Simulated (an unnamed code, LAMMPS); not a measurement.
# Water on Al(110) at 300 K (114 atoms): cheaper and dearer calculations compared, part 2 of 2

One fixed geometry of water on Al(110) at 300 K (114 atoms) is solved on a ladder of settings. A setting counts as converged where the r.m.s. difference of forces stays under 1 % of the r.m.s. force.

unnamed code; Kohn-Sham DFT, PBE+D3(BJ), PAW (set soft_2), plane waves.

The cell: 48 Al, 22 O and 44 H. The network of contacts between molecules at the start is that of the classical potential that made the cell. The Brillouin zone is sampled at Γ only, in a cell whose shortest periodic width is 11 Å.

So far. Step 6 (Functional r2SCAN+D3(BJ) (500 eV)): Forces differ from the reference by 218 meV/Å r.m.s., 54 % of their size. It took 43 s and 16 cycles; the reference's time can't be set against it, since the two runs asked for unlike analyses. Step 7 (Accuracy high): Forces differ from the reference by 0.002 meV/Å r.m.s., 4.0e-4 % of their size.

**9. The reference in detail**

The comparisons rest on this run, so its electronic structure is set out here.

Length of the force by element:

```csv
element,coordination,atoms,mean length of the force (eV/Å),spread,least,most
Al,all,48,0.281,0.279,0.0032,1.15
H,all,44,0.817,0.320,0.326,1.60
O,all,22,0.762,0.322,0.145,1.6
```

Löwdin charges by element (they lack the spilled electrons, 0.035 e an atom on average):

| element | coordination | atoms | mean charge (e) | spread | least | most |
| --- | --- | --- | --- | --- | --- | --- |
| Al | all | 48 | 0.0406 | 0.0348 | -0.0595 | 0.0831 |
| H | all | 44 | 0.381 | 0.0157 | 0.347 | 0.415 |
| O | all | 22 | -0.667 | 0.0269 | -0.718 | -0.627 |

By region:

| region | atoms | mean length of the force (eV/Å) |
| --- | --- | --- |
| solid | 48 | 0.281 |
| liquid | 66 | 0.799 |

Density of states as counts of states in windows of 1 eV (from the Fermi level), total and the larger projections:

| from (eV) | to (eV) | total | solid | Al p | liquid | O p | Al s | H s |
| --- | --- | --- | --- | --- | --- | --- | --- | --- |
| -10 | -9 | 24.1 | 8.0 | 4.4 | 15.9 | 11.3 | 3.6 | 4.6 |
| -9 | -8 | 10.5 | 8.1 | 5.0 | 2.3 | 1.7 | 3.1 | 0.3 |
| -8 | -7 | 15.6 | 5.2 | 2.7 | 10.3 | 8.0 | 2.5 | 1.2 |
| -7 | -6 | 30.7 | 12.5 | 7.7 | 17.9 | 15.1 | 4.8 | 1.2 |
| -6 | -5 | 34.9 | 18.9 | 12.4 | 15.7 | 14.4 | 6.5 | 0.5 |
| -5 | -4 | 43.9 | 13.4 | 7.5 | 30.0 | 29.7 | 5.9 | 0.1 |
| -4 | -3 | 24.9 | 15.7 | 8.6 | 8.9 | 8.7 | 7.0 | 0.1 |
| -3 | -2 | 17.8 | 16.5 | 13.2 | 1.0 | 0.9 | 3.3 | 0.0 |
| -2 | -1 | 21.9 | 20.6 | 15.6 | 0.8 | 0.7 | 5.0 | 0.1 |
| -1 | 0 | 25.1 | 23.4 | 16.1 | 0.8 | 0.5 | 7.2 | 0.1 |
| 0 | 1 | 25.8 | 23.7 | 14.7 | 0.7 | 0.3 | 9.0 | 0.2 |
| 1 | 2 | 29.5 | 25.4 | 22.4 | 1.9 | 0.4 | 3.0 | 1.0 |
| 2 | 3 | 37.7 | 30.2 | 24.3 | 3.0 | 0.6 | 5.9 | 1.9 |
| 3 | 4 | 31.7 | 19.0 | 11.9 | 4.9 | 0.6 | 7.1 | 3.4 |
| 4 | 5 | 45.6 | 18.9 | 16.0 | 6.5 | 1.1 | 3.0 | 4.5 |

The curve was stored every 0.10 eV, coarse against its broadening of 0.08 eV, so these counts are rough.

Between -23 and -10 eV lie 74 more states.

The levels nearest the highest filled one (over half full), pooled over k-points and spins:

```
level less the highest filled one (eV)  occupation
                                -0.321           2
                                -0.307           2
                                -0.240           2
                                -0.155           2
                               -0.0429        1.83
                                     0        1.13
                                0.0191       0.703
                                0.0411       0.316
                                0.0877        0.02
                                 0.104       0.005
                                 0.159           0
                                 0.508           0
```

Planar average of the electrostatic potential energy along the normal, with the Fermi level as zero, after a running mean with a triangular window 4 Å wide at its base:

| height (Å) | potential energy (eV) |
| --- | --- |
| 0.0 | -2.72 |
| 0.6 | -3.91 |
| 1.1 | -4.48 |
| 1.7 | -4.65 |
| 2.3 | -4.70 |
| 2.8 | -4.62 |
| 3.5 | -4.28 |
| 4.1 | -3.58 |
| 4.7 | -2.79 |
| 5.2 | -2.18 |
| 5.8 | -2.03 |
| 6.4 | -2.15 |
| 6.9 | -2.02 |
| 7.5 | -1.36 |
| 8.1 | -0.22 |
| 8.6 | 1.02 |
| 9.2 | 2.01 |
| 9.7 | 2.66 |
| 10.5 | 3.14 |
| 11.0 | 3.37 |
| 11.6 | 3.52 |
| 12.1 | 3.61 |
| 12.7 | 3.67 |
| 13.3 | 3.72 |
| 13.8 | 3.76 |
| 14.4 | 3.81 |
| 15.0 | 3.85 |
| 15.5 | 3.89 |
| 16.1 | 3.93 |
| 16.7 | 3.96 |
| 17.4 | 3.88 |
| 17.9 | 3.53 |
| 18.5 | 2.67 |
| 19.1 | 1.25 |
| 19.6 | -0.59 |
| 20.2 | -2.34 |

Valence density in the ca plane at fractional y = 0.125, with atoms of Al and H and O within 0.2 Å of it. It is the smooth field of the valence electrons, not physical close to the nuclei.

Ten steps, logarithmic in the rise over the least value, from '0' (0.0 e/Å³) to '9' (6.3 e/Å³), each cell a mean:
```
22233222222222212343100000000000000000000000
22332222222222224675200000000000000000000000
22333332222211247986310000000000000000000000
12233321122211248996310000000000000000000000
12333322122211124654210000000000000000000000
23333332222221111223321000000000000000000000
22233222222222111123432100000000000000000000
22233222222332211123443111221100000000000000
22233222222222211123332224554310000000000000
22333222222222122333222357997410000000000000
22333332222211246765211467997410000000000000
12233321122211369985210134554200000000000000
12333322122211368974200001221000000000000000
23333332232221234543210000000000000000000000
22232222222222112455421000000000000000000000
12233222222332212467752100000000000000000000
22233222222332212468863100000000000000000000
22333222222222111356642000000000000000000000
22333332222221101123321000000000000000000000
12233321122211112345531000000000000000000000
12333322122221245788631000000000000000000000
23333332222222246899731000000000000000000000
22232222222222234687520000000000000000000000
22233222222332222333210000000000000000000000
```
Columns run along c (16.0 Å, from fractional 0.00 to 0.79 of the cell), rows up along a (12.2 Å). Atoms in or near the plane, at fractional coordinates: Al at (0.00, 0.17), Al at (0.00, 0.50), Al at (0.00, 0.83), Al at (0.14, 0.17), Al at (0.14, 0.50), Al at (0.14, 0.83), H at (0.33, 0.38), O at (0.30, 0.50), O at (0.33, 0.10), H at (0.35, 0.17), H at (0.28, 0.11), O at (0.48, 0.57), O at (0.31, 0.86), H at (0.33, 0.94).

ELF in the ca plane at fractional y = 0.125, with atoms of Al and H and O within 0.2 Å of it. It is the smooth field of the valence electrons, not physical close to the nuclei.

Ten even steps from '0' (0.00) to '9' (0.95), each cell a mean:
```
45665433334676311464100000000000000000000000
66666555555542125899510000000000000000000000
34666653246521268778530000000000000000000000
31466621114420279788630000000000000000000000
11566631115520037875200000000000000000000000
56666664456542101112321000000000000000000000
56666554445666410014553100011000000000000000
45665432234788620025665101343200000000000000
45665543335676410014662025777520000000000000
66666655555543112342110488667620000000000000
34666653246521267897301898678620000000000000
31466621114411597587400366898630000000000000
11566630015410488786300012566421000000000000
56666664456531135653100000022210000000000000
56666554445665201477531000000000000000000000
45665432234787511588874100000000000000000000
45665433235677511688886200000000000000000000
66666655555665301478874100000000000000000000
34666653246542100012210000000000000000000000
31466621114531012258851000000000000000000000
11566631115531278778861000000000000000000000
56666664456553379846751000000000000000000000
56665544445676324688851000000000000000000000
45665432224687510234420000000000000000000000
```
Columns run along c (16.0 Å, from fractional 0.00 to 0.79 of the cell), rows up along a (12.2 Å). Atoms in or near the plane, at fractional coordinates: Al at (0.00, 0.17), Al at (0.00, 0.50), Al at (0.00, 0.83), Al at (0.14, 0.17), Al at (0.14, 0.50), Al at (0.14, 0.83), H at (0.33, 0.38), O at (0.30, 0.50), O at (0.33, 0.10), H at (0.35, 0.17), H at (0.28, 0.11), O at (0.48, 0.57), O at (0.31, 0.86), H at (0.33, 0.94).

Mean Löwdin charges: Al +0.04, H +0.38, O -0.67 e (they miss 1.3 % of the electrons, so they add up to more than the cell's charge). Within 0.4 eV of the Fermi level the largest share is Al p (59 % of the projected weight). The potential slopes across the vacuum by 0.078 eV/Å: the slab bears a dipole, and with periodic images along the normal there is no flat vacuum level to read.

**10. Structure statistics**

These statistics describe the geometry on which the runs were made.

Normalised to the volume that the atoms fill. Pair distribution functions g(r), in bins of 0.2 Å:

| r (Å) | total | Al-Al | Al-H | Al-O | H-H | H-O | O-O |
| --- | --- | --- | --- | --- | --- | --- | --- |
| 0.90 | 2.31 | 0.00 | 0.00 | 0.00 | 0.00 | 15.50 | 0.00 |
| 1.10 | 2.29 | 0.00 | 0.00 | 0.00 | 0.00 | 15.35 | 0.00 |
| 1.30 | 0.00 | 0.00 | 0.00 | 0.00 | 0.00 | 0.00 | 0.00 |
| 1.50 | 0.13 | 0.00 | 0.00 | 0.00 | 0.00 | 0.86 | 0.00 |
| 1.70 | 1.57 | 0.00 | 0.00 | 0.00 | 6.30 | 4.22 | 0.00 |
| 1.90 | 0.44 | 0.00 | 0.00 | 0.00 | 1.16 | 1.80 | 0.00 |
| 2.10 | 0.64 | 0.00 | 0.00 | 0.00 | 2.99 | 1.32 | 0.00 |
| 2.30 | 0.63 | 0.00 | 0.24 | 0.00 | 3.32 | 0.38 | 0.00 |
| 2.50 | 0.63 | 0.00 | 0.36 | 0.00 | 2.60 | 0.22 | 2.56 |
| 2.70 | 0.88 | 0.00 | 0.38 | 0.00 | 2.02 | 1.32 | 7.01 |
| 2.90 | 3.97 | 15.40 | 0.69 | 0.67 | 1.99 | 2.98 | 4.33 |
| 3.10 | 1.07 | 0.00 | 0.40 | 1.33 | 1.11 | 3.54 | 0.86 |
| 3.30 | 0.93 | 0.00 | 0.32 | 0.83 | 1.60 | 2.53 | 2.06 |
| 3.50 | 0.84 | 0.00 | 0.50 | 0.42 | 1.54 | 2.13 | 1.62 |
| 3.70 | 0.75 | 0.00 | 0.50 | 0.28 | 1.57 | 1.89 | 0.83 |
| 3.90 | 0.62 | 0.00 | 0.32 | 0.30 | 1.94 | 0.93 | 1.10 |
| 4.10 | 1.16 | 3.44 | 0.46 | 0.19 | 1.23 | 0.84 | 1.83 |
| 4.30 | 0.76 | 0.00 | 0.51 | 0.31 | 1.94 | 1.25 | 1.81 |
| 4.50 | 0.61 | 0.00 | 0.41 | 0.35 | 1.04 | 1.46 | 1.26 |
| 4.70 | 0.62 | 0.00 | 0.58 | 0.24 | 1.41 | 1.15 | 0.50 |
| 4.90 | 2.11 | 8.00 | 0.51 | 0.59 | 1.19 | 1.38 | 1.16 |
| 5.10 | 0.83 | 0.00 | 0.80 | 0.96 | 1.08 | 1.45 | 0.96 |
| 5.30 | 0.76 | 0.00 | 0.67 | 0.99 | 1.31 | 1.05 | 0.99 |
| 5.50 | 0.77 | 0.00 | 0.74 | 0.72 | 1.06 | 1.18 | 2.04 |
| 5.70 | 1.13 | 2.59 | 0.71 | 0.87 | 0.79 | 0.95 | 0.96 |
| 5.90 | 0.77 | 0.00 | 0.75 | 0.74 | 1.17 | 1.23 | 1.37 |
| 6.10 | 0.69 | 0.00 | 0.63 | 0.64 | 1.21 | 1.05 | 1.29 |
| 6.30 | 0.61 | 0.00 | 0.70 | 0.47 | 0.92 | 0.94 | 0.64 |

Bonds by pair of elements; cutoffs follow the first minimum of g(r), held within bounds set by covalent radii, and pairs that aren't listed don't count as bonded:

```
pair A-B  cutoff (Å)  bonds  mean length (Å)  spread (Å)  shortest (Å)  B about A  A about B
     H-O        1.21     44                1           0             1          1          2
```

How many atoms have how many bonded neighbours:

```
element  mean   0   1   2
     Al     0  48   0   0
      H     1   0  44   0
      O     2   0   0  22
```

Hydrogen bonds between water molecules (O–O under 3.5 Å, H–O···O angle under 30°):

```
hydrogen bonds to other water  molecules
                            0          0
                            1          1
                            2          3
                            3          9
                            4          9
```

With the cutoffs above, all H atoms have 1 and all O atoms have 2 bonded neighbours. The 22 water molecules hold 3.18 hydrogen bonds each to other water on average, with a mean O–O distance of 2.75 Å.

The surroundings of O85, which bears the longest force, nearest first, numbered as they follow in the input and with coordinates relative to it.

```csv
atom,x,y,z,distance (Å),bonds,Löwdin charge (e),Fx,Fy,Fz (eV/Å)
O85,0.00,0.00,0.00,0.00,2,-0.64,0.11,-1.10,1.16
H86,0.88,-0.19,0.44,1.00,1,0.39,-0.12,0.56,-0.77
H87,0.14,0.16,-0.98,1.00,1,0.35,0.27,-0.15,0.13
H107,-0.22,1.58,0.52,1.68,1,0.37,0.52,0.89,-0.20
H110,-1.89,0.04,-0.12,1.90,1,0.39,-0.76,0.45,-0.11
H114,-0.17,-1.99,0.26,2.02,1,0.39,-0.68,-0.64,-0.49
O106,-0.20,2.57,0.42,2.62,2,-0.72,-0.50,-0.27,0.30
O52,2.62,0.43,0.35,2.68,2,-0.68,-0.78,0.91,0.42
O109,-2.84,0.20,-0.40,2.87,2,-0.63,0.33,0.04,0.34
H53,2.51,1.42,0.36,2.91,1,0.39,0.17,-0.94,0.42
O112,-0.51,-2.93,0.20,2.98,2,-0.65,0.52,0.54,0.25
H108,0.74,2.89,0.36,3.01,1,0.38,-0.34,-0.28,0.05
Al37,-1.17,-1.43,-2.44,3.06,0,-0.03,0.30,0.05,-0.94
Al40,-1.17,1.44,-2.44,3.07,0,-0.02,0.19,0.34,-0.82
```

The column of bonds counts only the pairs H-O within 1.21 Å; other neighbours, such as metal atoms beside each other in a compound, aren't counted, and periodic images can show an atom twice.

**11. Results**

* free energy per atom: -341.9172 eV/atom
* r.m.s. force component: 0.4064 eV/Å
* wall time of the 5 DFT runs: 2.7 min

Tightening the reference moves its forces by 4.0e-4 % with the preset high at the same cutoff, within the tolerance. No finished run tests a higher cutoff or a denser k-mesh on its own, so convergence there is open, and in a cell without a clear gap sampling can be the largest error. Of the other numerical variants, cutoff 200 eV (113 %) lies over 1 %. Among the changes of functional, dispersion, potentials or spin set against this reference, functional r2SCAN+D3(BJ) (500 eV) moves the forces most, by 218 meV/Å r.m.s. (54 %).

4 levels are partly filled, by over 2 % (at Γ alone): no clear gap opens at this level. Levels of broken or missing bonds inside a gap of the host would look the same. With the cutoffs above, all H atoms have 1 and all O atoms have 2 bonded neighbours. The 22 water molecules hold 3.18 hydrogen bonds each to other water on average, with a mean O–O distance of 2.75 Å.

**Limits.** The force components of 0.41 eV/Å r.m.s. hold both thermal displacement and the mismatch between the potential that made the cell and DFT, above all in bond lengths inside molecules. The slab bears a dipole and has periodic images along its normal, so a spurious field crosses the vacuum.

Measured cost of this study's runs, whether or not they are used above (Al24H22O11, 114 atoms), on shared hosts:

| program | run | level | k-mesh | cutoff | hardware | runs | wall time |
| --- | --- | --- | --- | --- | --- | --- | --- |
| unnamed code | SCF and DOS | PBE+D3(BJ) | 1×1×1 | 420 eV | 8 threads of Intel Xeon Platinum 8488C (Sapphire Rapids) | 2 | 17 s each |
| unnamed code | SCF and DOS (altered settings) | PBE+D3(BJ) | 1×1×1 | 200 eV | 8 threads of Intel Xeon Platinum 8488C (Sapphire Rapids) | 1 | 6.7 s |
| unnamed code | SCF and DOS | PBE+D3(BJ) | 1×1×1 | 1240 eV | 8 threads of Intel Xeon Platinum 8488C (Sapphire Rapids) | 1 | 77 s |
| unnamed code | SCF and DOS | r2SCAN+D3(BJ) | 1×1×1 | 500 eV | 8 threads of Intel Xeon Platinum 8488C (Sapphire Rapids) | 1 | 43 s |

[Logs are printed without paths, hosts, clocks, repeated set-up lines and the standing remarks that a program may print on its own settings, such as how far it seeks lower states.]

[Hosts, paths, dates, database ids (printed as entryN), source tags and the programs' standing remarks are cut or masked in the printed files.]
